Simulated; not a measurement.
**LiZrAgN2 (built on the sites of a database entry of Li2ZrN2): phonon inputs changed**

Aim: a phonon run on LiZrAgN2 (built on the sites of a database entry of Li2ZrN2) at the usual settings, then tests of other inputs against it.

Calculated with an electronic-structure code; DFT PBE+D3(BJ), scalar-relativistic, plane waves, PAW.

The structure was built from a prototype and need not be the compound's stable phase.

### 1. Set-up

The structure is trigonal, space group P3m1 (No. 156). The conventional cell has a = 3.303 Å, b = 3.303 Å, c = 6.218 Å, α = 90.00°, β = 90.00°, γ = 120.00°. Nearest to Li lie 3 N at 2.03 Å. Nearest to Ag lie 4 N at 2.35 to 2.46 Å. Nearest to Zr lie 6 N at 2.16 to 2.31 Å. Nearest to N lie 3 Zr at 2.16 Å and 3 Ag at 2.46 Å. Nearest to N lie 3 Li at 2.03 Å and 3 Zr at 2.31 Å and 1 Ag at 2.35 Å. Farther neighbours and most contacts between anions are not listed.

As a file:

```cif
data_structure
_symmetry_space_group_name_H-M 'P3m1'
_symmetry_Int_Tables_number 156
_cell_length_a 3.3032
_cell_length_b 3.3032
_cell_length_c 6.2178
_cell_angle_alpha 90.000
_cell_angle_beta 90.000
_cell_angle_gamma 120.000
_cell_volume 58.75
loop_
_atom_site_label
_atom_site_type_symbol
_atom_site_symmetry_multiplicity
_atom_site_Wyckoff_symbol
_atom_site_fract_x
_atom_site_fract_y
_atom_site_fract_z
_atom_site_occupancy
Li1 Li 1 c 0.66667 0.33333 0.33120 1
Ag1 Ag 1 b 0.33333 0.66667 0.59660 1
Zr1 Zr 1 a 0.00000 0.00000 0.00770 1
N1 N 1 c 0.66667 0.33333 0.84613 1
N2 N 1 b 0.33333 0.66667 0.21838 1
```

### 2. Linear response at the zone centre

The cell comes from relaxations at this level that are not shown. The zone centre comes first: it holds the modes that light can see, as far as symmetry allows. The response to a homogeneous field gives the Born charges and the dielectric tensor, and its change with displacement the Raman tensors.

input.yaml reads:

```yaml
crystal:
  lattice:
    - [3.3031918924, -2.8408e-06, 0.0]
    - [-1.651593486, 2.8606495128, 0.0]
    - [0.0, 0.0, 6.2177585417]
  atoms:
    - { symbol: Li, position: [0.6666666667, 0.3333333333, 0.3311950047] }
    - { symbol: Ag, position: [0.3333333333, 0.6666666667, 0.5966040387] }
    - { symbol: Zr, position: [0.0, 0.0, 0.007696992] }
    - { symbol: "N", position: [0.6666666667, 0.3333333333, 0.846127427] }
    - { symbol: "N", position: [0.3333333333, 0.6666666667, 0.2183765376] }
kpoints:
  mp_grid: { grid: [9, 9, 4] }
hamiltonian:
  xc: pbe
  dispersion: d3bj
scf:
  occupations: { method: fixed }
output:
  eigenvalues: true
phonons:
  method: dfpt
  dielectric: true
  rigid_motions: translations
  raman: true
```

On the command line:

```bash
> dft run input.yaml --threads 8 --pin off --max-ram 14336MiB --backend cpu --events-out ev --progress --plain --runs-dir out
```

Numbers of over 12 decimals in the logs are rounded to 6 here.

Output:

```text
Engine: dft, aarch64-unknown-linux-gnu
Pseudopotentials: kind: paw
Pseudopotential: Li, paw, valence charge 3, recommended cutoff 420 eV (normal), Li.paw
Pseudopotential: Ag, paw, valence charge 19, recommended cutoff 420 eV (normal), Ag.paw
Pseudopotential: Zr, paw, valence charge 12, recommended cutoff 420 eV (normal), Zr.paw
Pseudopotential: N, paw, valence charge 5, recommended cutoff 420 eV (normal), N.paw
Functional definition: PBE
  parameter kappa = 0.804
  parameter beta = 0.066725
  exchange = pbe_x(kappa = kappa, mu = beta*pi^2/3)
  correlation = pbe_c(beta = beta)
Crystal: 5 atoms, lattice volume = 58.753 Å³
Basis set: ecut = 420 eV, 1161 PW (Γ), exchange–correlation on 48×48×90 points (8 copies of the dense FFT grid, shifted against one another)
Bands: 27, of which v1, the nominal top of the filled ones, is band 22 counted from 1 (21 counted from 0)
Symmetry: 6 space group operations
k-points: 95 of 324 (irreducible under 2 space group operations, time reversal used)
Non-local potential: Li, projectors of the file, l = 0: 3, l = 1: 2, l = 2: 1
Non-local potential: Ag, projectors of the file, l = 0: 3, l = 1: 2, l = 2: 2, l = 3: 1
Non-local potential: Zr, projectors of the file, l = 0: 3, l = 1: 2, l = 2: 2, l = 3: 2
Non-local potential: N, projectors of the file, l = 0: 2, l = 1: 2, l = 2: 1
PAW form: soft (Blöchl's): semilocal exchange-correlation on the pseudo side does not see the compensation charge
PAW one-centre angular grid: Li, 110 points (default); XC on 64 Gauss nodes
PAW one-centre angular grid: Ag, 590 points (default); XC on 64 Gauss nodes
PAW one-centre angular grid: Zr, 590 points (default); XC on 64 Gauss nodes
PAW one-centre angular grid: N, 110 points (default); XC on 64 Gauss nodes
Initial density: superposition of atomic densities (neutral atoms: chi_scale 0, normalization atom), corrected by the library's trained network
Initial wavefunctions: pseudopotential atomic-orbital guess
Functional: x = pbe(κ = 0.804, μ = 0.219515), c = pbe(β = 0.066725)
SCF iter   1: F=—  HF=-12752.168132 eV  |F-HF|=—  |Δ(HF+E_count)|=         —  Δρ=4.09e-3  dr2=2.07e-2  ethr=1.77e-3  ⟨swp⟩=4.0  Hψ=8066  notcnv=0  defer=169
preconditioner: auto → Resta (q_TF=auto, 2.600 Å⁻¹)  ε∞=5.6  [insulator: Δε(μ)=0.702 eV  Ē_g=12.770 eV  n_scr=22 (ndim 8)  ℏωp=27.4 eV  f_vac=0.000  ε∞_Penn≈5.6]
SCF iter   2: F=—  HF=-12752.165528 eV  |F-HF|=—  |Δ(HF+E_count)|=   2.60e-3  Δρ=2.16e-3  dr2=3.28e-3  ethr=4.71e-5  ⟨swp⟩=2.9  Hψ=4435  notcnv=0  defer=282
SCF iter   3: F=—  HF=-12752.164919 eV  |F-HF|=—  |Δ(HF+E_count)|=   6.09e-4  Δρ=9.03e-4  dr2=1.20e-3  ethr=7.46e-6  ⟨swp⟩=2.0  Hψ=3812  notcnv=0  defer=282
SCF iter   4: F=—  HF=-12752.164725 eV  |F-HF|=—  |Δ(HF+E_count)|=   1.94e-4  Δρ=3.50e-4  dr2=8.39e-5  ethr=2.73e-6  ⟨swp⟩=2.1  Hψ=3351  notcnv=0  defer=282
SCF iter   5: F=—  HF=-12752.164709 eV  |F-HF|=—  |Δ(HF+E_count)|=   1.55e-5  Δρ=1.52e-4  dr2=1.34e-5  ethr=1.91e-7  ⟨swp⟩=2.0  Hψ=3641  notcnv=0  defer=95
SCF iter   6: F=—  HF=-12752.164692 eV  |F-HF|=—  |Δ(HF+E_count)|=   1.69e-5  Δρ=4.70e-5  dr2=9.70e-7  ethr=3.06e-8  ⟨swp⟩=2.0  Hψ=3423  notcnv=0  defer=95
SCF iter   7: F=—  HF=-12752.164695 eV  |F-HF|=—  |Δ(HF+E_count)|=   3.14e-6  Δρ=2.88e-5  dr2=5.12e-7  ethr=2.20e-9  ⟨swp⟩=2.0  Hψ=3705  notcnv=0  defer=95
SCF iter   8: F=—  HF=-12752.164695 eV  |F-HF|=—  |Δ(HF+E_count)|=   6.99e-8  Δρ=5.74e-6  dr2=1.45e-8  ethr=1.16e-9  ⟨swp⟩=2.0  Hψ=3705  notcnv=0  defer=95
SCF iter   9: F=—  HF=-12752.164695 eV  |F-HF|=—  |Δ(HF+E_count)|=   1.44e-8  Δρ=1.28e-6  dr2=1.08e-9  ethr=3.28e-11  ⟨swp⟩=2.0  Hψ=3539  notcnv=0  defer=95
SCF iter  10: F=-12752.164695 eV  HF=-12752.164695 eV  |F-HF|=1.64e-11  |Δ(HF+E_count)|=  6.33e-10  Δρ=3.86e-7  dr2=9.33e-11  ethr=1.00e-12  ⟨swp⟩=9.2  Hψ=14846  notcnv=0
SCF 1 converged in 10 iterations: F = -12752.164695 eV  dr2 = 9.33e-11
  greatest PAW one-centre occupation: 1.000 electrons in one spin orbital (limit 2), on the Ag atom at site 1 (counted from 0), in its partial waves of l = 0
NSCF: frozen V_eff on 4 k-points
DFPT response loops at Γ: preconditioner auto → Resta (q_TF=auto, 2.600 Å⁻¹)  ε∞=9.0 (no band partly filled); β = 1.00, the filter's whole step (`scf.mixing.beta` (0.50) is not read by the response loops at its default; to damp them type it under 1.00, their step now; it binds the ground state too); Broyden in place of MSR1
── the response to a field inside a basis, on 16×16×8 k-points: an SCF that follows is theirs, and a resumed run solves both again ──
Bands: 23, of which v1, the nominal top of the filled ones, is band 22 counted from 1 (21 counted from 0)
k-points: 544
Initial density: handed on by an earlier stage of this run
Initial wavefunctions: pseudopotential atomic-orbital guess (no wavefunctions were taken with the density)
Eigensolver: Dense (544 Hₖ)
SCF iter   1: F=—  HF=-12752.155417 eV  |F-HF|=—  |Δ(HF+E_count)|=         —  Δρ=3.32e-4  dr2=9.67e-6  ethr=1.00e-1
preconditioner: auto → Resta (q_TF=auto, 2.600 Å⁻¹)  ε∞=7.3  [insulator: Δε(μ)=0.797 eV  Ē_g=10.932 eV  n_scr=22 (ndim 8)  ℏωp=27.4 eV  f_vac=0.000  ε∞_Penn≈7.3]
SCF iter   2: F=—  HF=-12752.155428 eV  |F-HF|=—  |Δ(HF+E_count)|=   1.05e-5  Δρ=1.72e-4  dr2=3.69e-6  ethr=2.20e-8
SCF iter   3: F=—  HF=-12752.155432 eV  |F-HF|=—  |Δ(HF+E_count)|=   4.43e-6  Δρ=4.73e-5  dr2=5.89e-7  ethr=8.39e-9
SCF iter   4: F=—  HF=-12752.155432 eV  |F-HF|=—  |Δ(HF+E_count)|=   3.82e-8  Δρ=5.87e-6  dr2=2.04e-8  ethr=1.34e-9
SCF iter   5: F=—  HF=-12752.155432 eV  |F-HF|=—  |Δ(HF+E_count)|=   3.43e-9  Δρ=2.77e-6  dr2=3.97e-9  ethr=4.64e-11
SCF iter   6: F=—  HF=-12752.155432 eV  |F-HF|=—  |Δ(HF+E_count)|=  4.18e-10  Δρ=6.12e-7  dr2=2.54e-10  ethr=9.02e-12
SCF iter   7: F=-12752.155432 eV  HF=-12752.155432 eV  |F-HF|=6.73e-11  |Δ(HF+E_count)|=  8.19e-11  Δρ=3.47e-7  dr2=8.49e-11  ethr=1.00e-12
SCF 1 converged in 7 iterations: F = -12752.155432 eV  dr2 = 8.49e-11
DFPT response loops at Γ: preconditioner auto → Resta (q_TF=auto, 2.600 Å⁻¹)  ε∞=8.7 (no band partly filled); β = 1.00, the filter's whole step (`scf.mixing.beta` (0.50) is not read by the response loops at its default; to damp them type it under 1.00, their step now; it binds the ground state too); Broyden in place of MSR1
DFPT response loops at Γ: mixed as the last ones told, above
WARN: field response: ε∞ stands inside a basis, on 16×16×8 points; the force constants stand on the 9×9×4 k-mesh, whose period is 9.61 times the interband length at k = (0.0000, 0.0000, 0.0000), direct gap 0.746 eV, under 14: take them and everything formed from them as unconverged, and compare with a denser kpoints.mp_grid
SCF converged after 10 iterations
Free energy (F): -12752.164695 eV
Harris-Foulkes:  -12752.164695 eV  (|F-HF|=1.64e-11)
Internal energy: -12752.164695 eV  (E = F + TS)
E sigma→0 (E₀):  -12752.164695 eV
Fermi energy:    12.800593 eV
--- Per-component energies (eV) ---
  E_band       = -409.474589
  E_kinetic    = 1147.433909
  E_local      = -3725.432051  (includes V_loc(G=0)·N_el)
  E_nonlocal   = 216.271026
  E_hartree    = 1545.020588
  E_xc         = -480.026757
  E_vxc        = -595.844452  (∫ρ·V_xc dr)
  E_paw        = -7130.922261  (= ΣΔE_a)
  E_vpaw       = -541.944899  (= ΣTr[D̂ρ^β])
  E_aug_tail   = 0.000536  (compensation charges beyond the density's cutoff)
  E_ewald      = -4322.639253
  E_disp       = -1.870432  (pairwise vdW)
  E_smearing   = -0.000000  (= −TS)
  E_closure    = -0.000000  (closes the sum)
  Σ components = -12752.164695   (vs F -12752.164695, Δ=0.00e0)
--- Band table (eV; the first three rows and the last of 95) ---
  k-point 0: bands = [... 18 lower, 9.8857, 11.6538, 12.8006, 12.8006, 13.5469, 15.5885, 15.5885, 16.6403, ... 1 higher]
  k-point 1: bands = [... 18 lower, 10.0920, 10.6842, 12.6463, 12.6463, 14.5843, 15.5933, 15.5933, 16.7354, ... 1 higher]
  k-point 2: bands = [... 18 lower, 10.2908, 10.2908, 12.4758, 12.4758, 15.4646, 15.6009, 15.6009, 16.9242, ... 1 higher]
  k-point 94: bands = [... 18 lower, 10.2747, 11.0705, 11.8288, 12.0920, 14.8447, 16.1898, 16.8862, 17.7394, ... 1 higher]
--- Phonons (Γ-DFPT): 10 representative perturbations + reference, on 95 of 324 k-points (Σ response iterations 36) ---
  k mesh reduced under 2 symmetry operations, with k and −k counted as one. Each operation leaves every solved perturbation unchanged. A smaller set is not considered because the run solves the response to a homogeneous field
  ASR residual: 8.437e-5 → 0.000e0 eV/Å²; symmetrization residual: 2.011e-4 eV/Å²
  pairwise dispersion correction: d3bj (s6 = 1.0, s8 = 0.7875, a1 = 0.4289, a2_bohr = 4.4407), with the weights of each atom's references fixed at the reference crystal's, and the forces and stress that the weights' published response gives there kept as a pressure on the atom's counted neighbours (hamiltonian.dispersion)
  ASR residual per site (eV/Å²): 6.68e-5 8.44e-5 7.49e-5 8.23e-5 3.48e-5
  Γ frequencies (cm⁻¹): 0.00 0.00 0.00 68.48 68.48 177.26 250.59 250.59 416.40 439.32 439.32 492.88 518.42 518.42 594.54
  ε∞ (high-frequency dielectric tensor):
        9.829511     0.000000     0.000000
        0.000000     9.829511     0.000000
        0.000000     0.000000    11.386089
  ε⁰ (static dielectric tensor: ions relaxed, cell fixed):
       31.830483     0.000000     0.000000
        0.000000    31.830483     0.000000
        0.000000     0.000000    21.118592
  ε⁰ − ε∞ (ionic part):
       22.000972     0.000000     0.000000
        0.000000    22.000972     0.000000
        0.000000     0.000000     9.732503
  softest optical mode at Γ: 68.48 cm⁻¹; the repairs (sum rule, projections) moved no ω² at Γ by more than (10.99 cm⁻¹)²
  Born effective charges Z* (e; rows j = field, columns β = displacement):
    site 0:
         0.78077   -0.00000    0.00000
        -0.00000    0.78077   -0.00000
         0.00000   -0.00000    1.18088
    site 1:
         0.69143    0.00000    0.00000
        -0.00000    0.69143   -0.00000
         0.00000   -0.00000    1.44488
    site 2:
         5.99846    0.00000    0.00000
         0.00000    5.99846    0.00000
         0.00000    0.00000    3.69058
    site 3:
        -4.19209   -0.00000   -0.00000
        -0.00000   -4.19209   -0.00000
        -0.00000   -0.00000   -3.06059
    site 4:
        -3.27856   -0.00000   -0.00000
        -0.00000   -3.27856   -0.00000
        -0.00000   -0.00000   -3.25576
  Z* charge neutrality: 3.753e-3 e pre-enforcement
  solved inside a basis spanned on kpoints, on 16×16×8 k-points transformed towards the longest dipole: ε∞ is read to err by 4.0e-2, Z* by 3.2e-2 e (field_mesh: kpoints solves on kpoints); Z* is corrected for what the basis lacks
  Raman tensors (in the event stream and the table raman_tensors.tsv): an entry may err by 1.6e-1 Å², one of the second-order susceptibility by 3.8e-1 pm/V (basis, points and sum rule); their sum over the sites missed zero by 4.236e-4 Å² ahead of its enforcement
  optical modes at Γ without the LO–TO term, one row a degenerate level:
      ω (cm⁻¹)  modes    IR ((D/Å)²/amu)  static Raman (Å⁴/amu)  depolarisation
         68.48      2             0.1237                 5.1012           0.750
        177.26      1             1.2329               201.9547           0.145
        250.59      2            55.3343               736.3513           0.750
        416.40      1            38.8700              2432.0194           0.225
        439.32      2            54.9154               182.8515           0.750
        492.88      1             0.7546                93.8603           0.451
        518.42      2             5.3838               861.7522           0.750
        594.54      1             0.5571               597.5242           0.111
  optical modes at Γ + LO–TO along q̂ = [1.0000, 0.0000, 0.0000]:
      ω (cm⁻¹)  modes    IR ((D/Å)²/amu)  static Raman (Å⁴/amu)  depolarisation
         68.48      1             0.0618                 2.5506           0.750
         68.98      1             0.0055                 2.6213           0.750
        177.26      1             1.2329               201.9547           0.145
        250.59      1            27.6672               368.1756           0.750
        328.82      1             4.2166               570.4096           0.750
        416.40      1            38.8700              2432.0194           0.225
        439.32      1            27.4577                91.4258           0.750
        492.88      1             0.7546                93.8603           0.451
        509.21      1             1.9797               374.2306           0.750
        518.42      1             2.6919               430.8761           0.750
        594.54      1             0.5571               597.5242           0.111
        608.96      1            51.6767               725.0500           0.750
  optical modes at Γ + LO–TO along q̂ = [0.0000, 1.0000, 0.0000]:
      ω (cm⁻¹)  modes    IR ((D/Å)²/amu)  static Raman (Å⁴/amu)  depolarisation
         68.48      1             0.0618                 2.5506           0.750
         68.98      1             0.0055                 2.6213           0.750
        177.26      1             1.2329               201.9547           0.145
        250.59      1            27.6672               368.1756           0.750
        328.82      1             4.2166               570.4096           0.750
        416.40      1            38.8700              2432.0194           0.225
        439.32      1            27.4577                91.4258           0.750
        492.88      1             0.7546                93.8603           0.451
        509.21      1             1.9797               374.2306           0.750
        518.42      1             2.6919               430.8761           0.750
        594.54      1             0.5571               597.5242           0.111
        608.96      1            51.6767               725.0500           0.750
  optical modes at Γ + LO–TO along q̂ = [0.0000, 0.0000, 1.0000]:
      ω (cm⁻¹)  modes    IR ((D/Å)²/amu)  static Raman (Å⁴/amu)  depolarisation
         68.48      2             0.1237                 5.1012           0.750
        183.00      1             0.3381               144.3536           0.092
        250.59      2            55.3343               736.3513           0.750
        439.32      2            54.9154               182.8515           0.750
        490.03      1             0.9352               658.5984           0.251
        518.42      2             5.3838               861.7522           0.750
        547.96      1            34.4196              3116.7771           0.119
        599.48      1             5.7216              1903.3618           0.105
```

Elapsed: 13 min, on 8 threads of Arm Neoverse V2, shared host; peak memory 5.4 GiB.

Reading the cycles: dr2 is the Hartree energy of the density residual (eV), the measure of convergence; HF is the Harris–Foulkes estimate of the energy, which meets the free energy F at convergence.

Numbers from this step:

| Property | Result |
| --- | --- |
| gap on the k-mesh | 0.7463 eV |
| volume per atom | 11.75 Å³ |
| sum-rule residual before enforcement | 8.44e-5 eV/Å² |
| miss of the charge sum rule | 0.003753 e |
| estimated error of the dielectric tensor | 0.03991 |
| estimated error of the Born charges | 0.03203 e |
| point group | 3m |
| highest optical mode at the zone centre (no LO-TO term) | 594.5 cm⁻¹ |
| lowest optical zone-centre mode | 68.48 cm⁻¹ |
| mean high-frequency dielectric constant | 10.35 |
| largest Born charge (third of the trace) | 5.229 e |
| mean static dielectric constant | 28.26 |
| top of the zone-centre spectrum with the field | 609.0 cm⁻¹ |

Without the LO-TO term. Patterns of degenerate modes are one choice out of their space. The modes at Γ (shares of kinetic energy by element, %):

| mode | frequency (cm⁻¹) | symmetry | Li % | Ag % | Zr % | N % |
| --- | --- | --- | --- | --- | --- | --- |
| 1 | 0.0 | acoustic | 3 | 46 | 39 | 12 |
| 2 | 0.0 | acoustic | 3 | 46 | 39 | 12 |
| 3 | 0.0 | acoustic | 3 | 46 | 39 | 12 |
| 4 | 68.5 | E | 0 | 52 | 42 | 5 |
| 5 | 68.5 | E | 0 | 52 | 42 | 5 |
| 6 | 177.3 | A1 | 0 | 53 | 35 | 11 |
| 7 | 250.6 | E | 17 | 1 | 15 | 66 |
| 8 | 250.6 | E | 17 | 1 | 15 | 66 |
| 9 | 416.4 | A1 | 3 | 0 | 20 | 77 |
| 10 | 439.3 | E | 20 | 0 | 3 | 77 |
| 11 | 439.3 | E | 20 | 0 | 3 | 77 |
| 12 | 492.9 | A1 | 66 | 0 | 4 | 30 |
| 13 | 518.4 | E | 60 | 0 | 1 | 39 |
| 14 | 518.4 | E | 60 | 0 | 1 | 39 |
| 15 | 594.5 | A1 | 27 | 0 | 2 | 71 |

Displacements in mode 5 (68.5 cm⁻¹), the largest set to 1:
```
Li1  0.00 -0.30  0.00
Ag2 -0.01  1.00  0.00
Zr3  0.01 -0.97  0.00
N4   0.01 -0.73  0.00
N5   0.01 -0.48  0.00
```

Displacements in mode 15 (594.5 cm⁻¹), the largest set to 1:
```
Li1  0.00  0.00  1.00
Ag2  0.00  0.00 -0.02
Zr3  0.00  0.00 -0.07
N4   0.00  0.00  0.85
N5   0.00  0.00 -0.76
```

Before it was imposed, the acoustic sum rule was missed by 8.4e-5 eV/Å² and the charge sum rule by 0.0038 e. Small misses are needed for a sound result but don't prove that mesh and cutoff are converged. The lowest optical mode is real, 68.5 cm⁻¹.

The log warns of the k mesh: “the force constants stand on the 9×9×4 k-mesh, whose period is 9.61 times the interband length at k = (0.0000, 0.0000, 0.0000), direct gap 0.746 eV, under 14: take them and everything formed from them as unconverged”.

[end of part 1 of 2]

[Logs are printed without paths, hosts, clocks, repeated set-up lines and the standing remarks that a program may print on its own settings, such as how far it seeks lower states.]

[Hosts, paths, dates, database ids (printed as entryN), source tags and the programs' standing remarks are cut or masked in the printed files.]
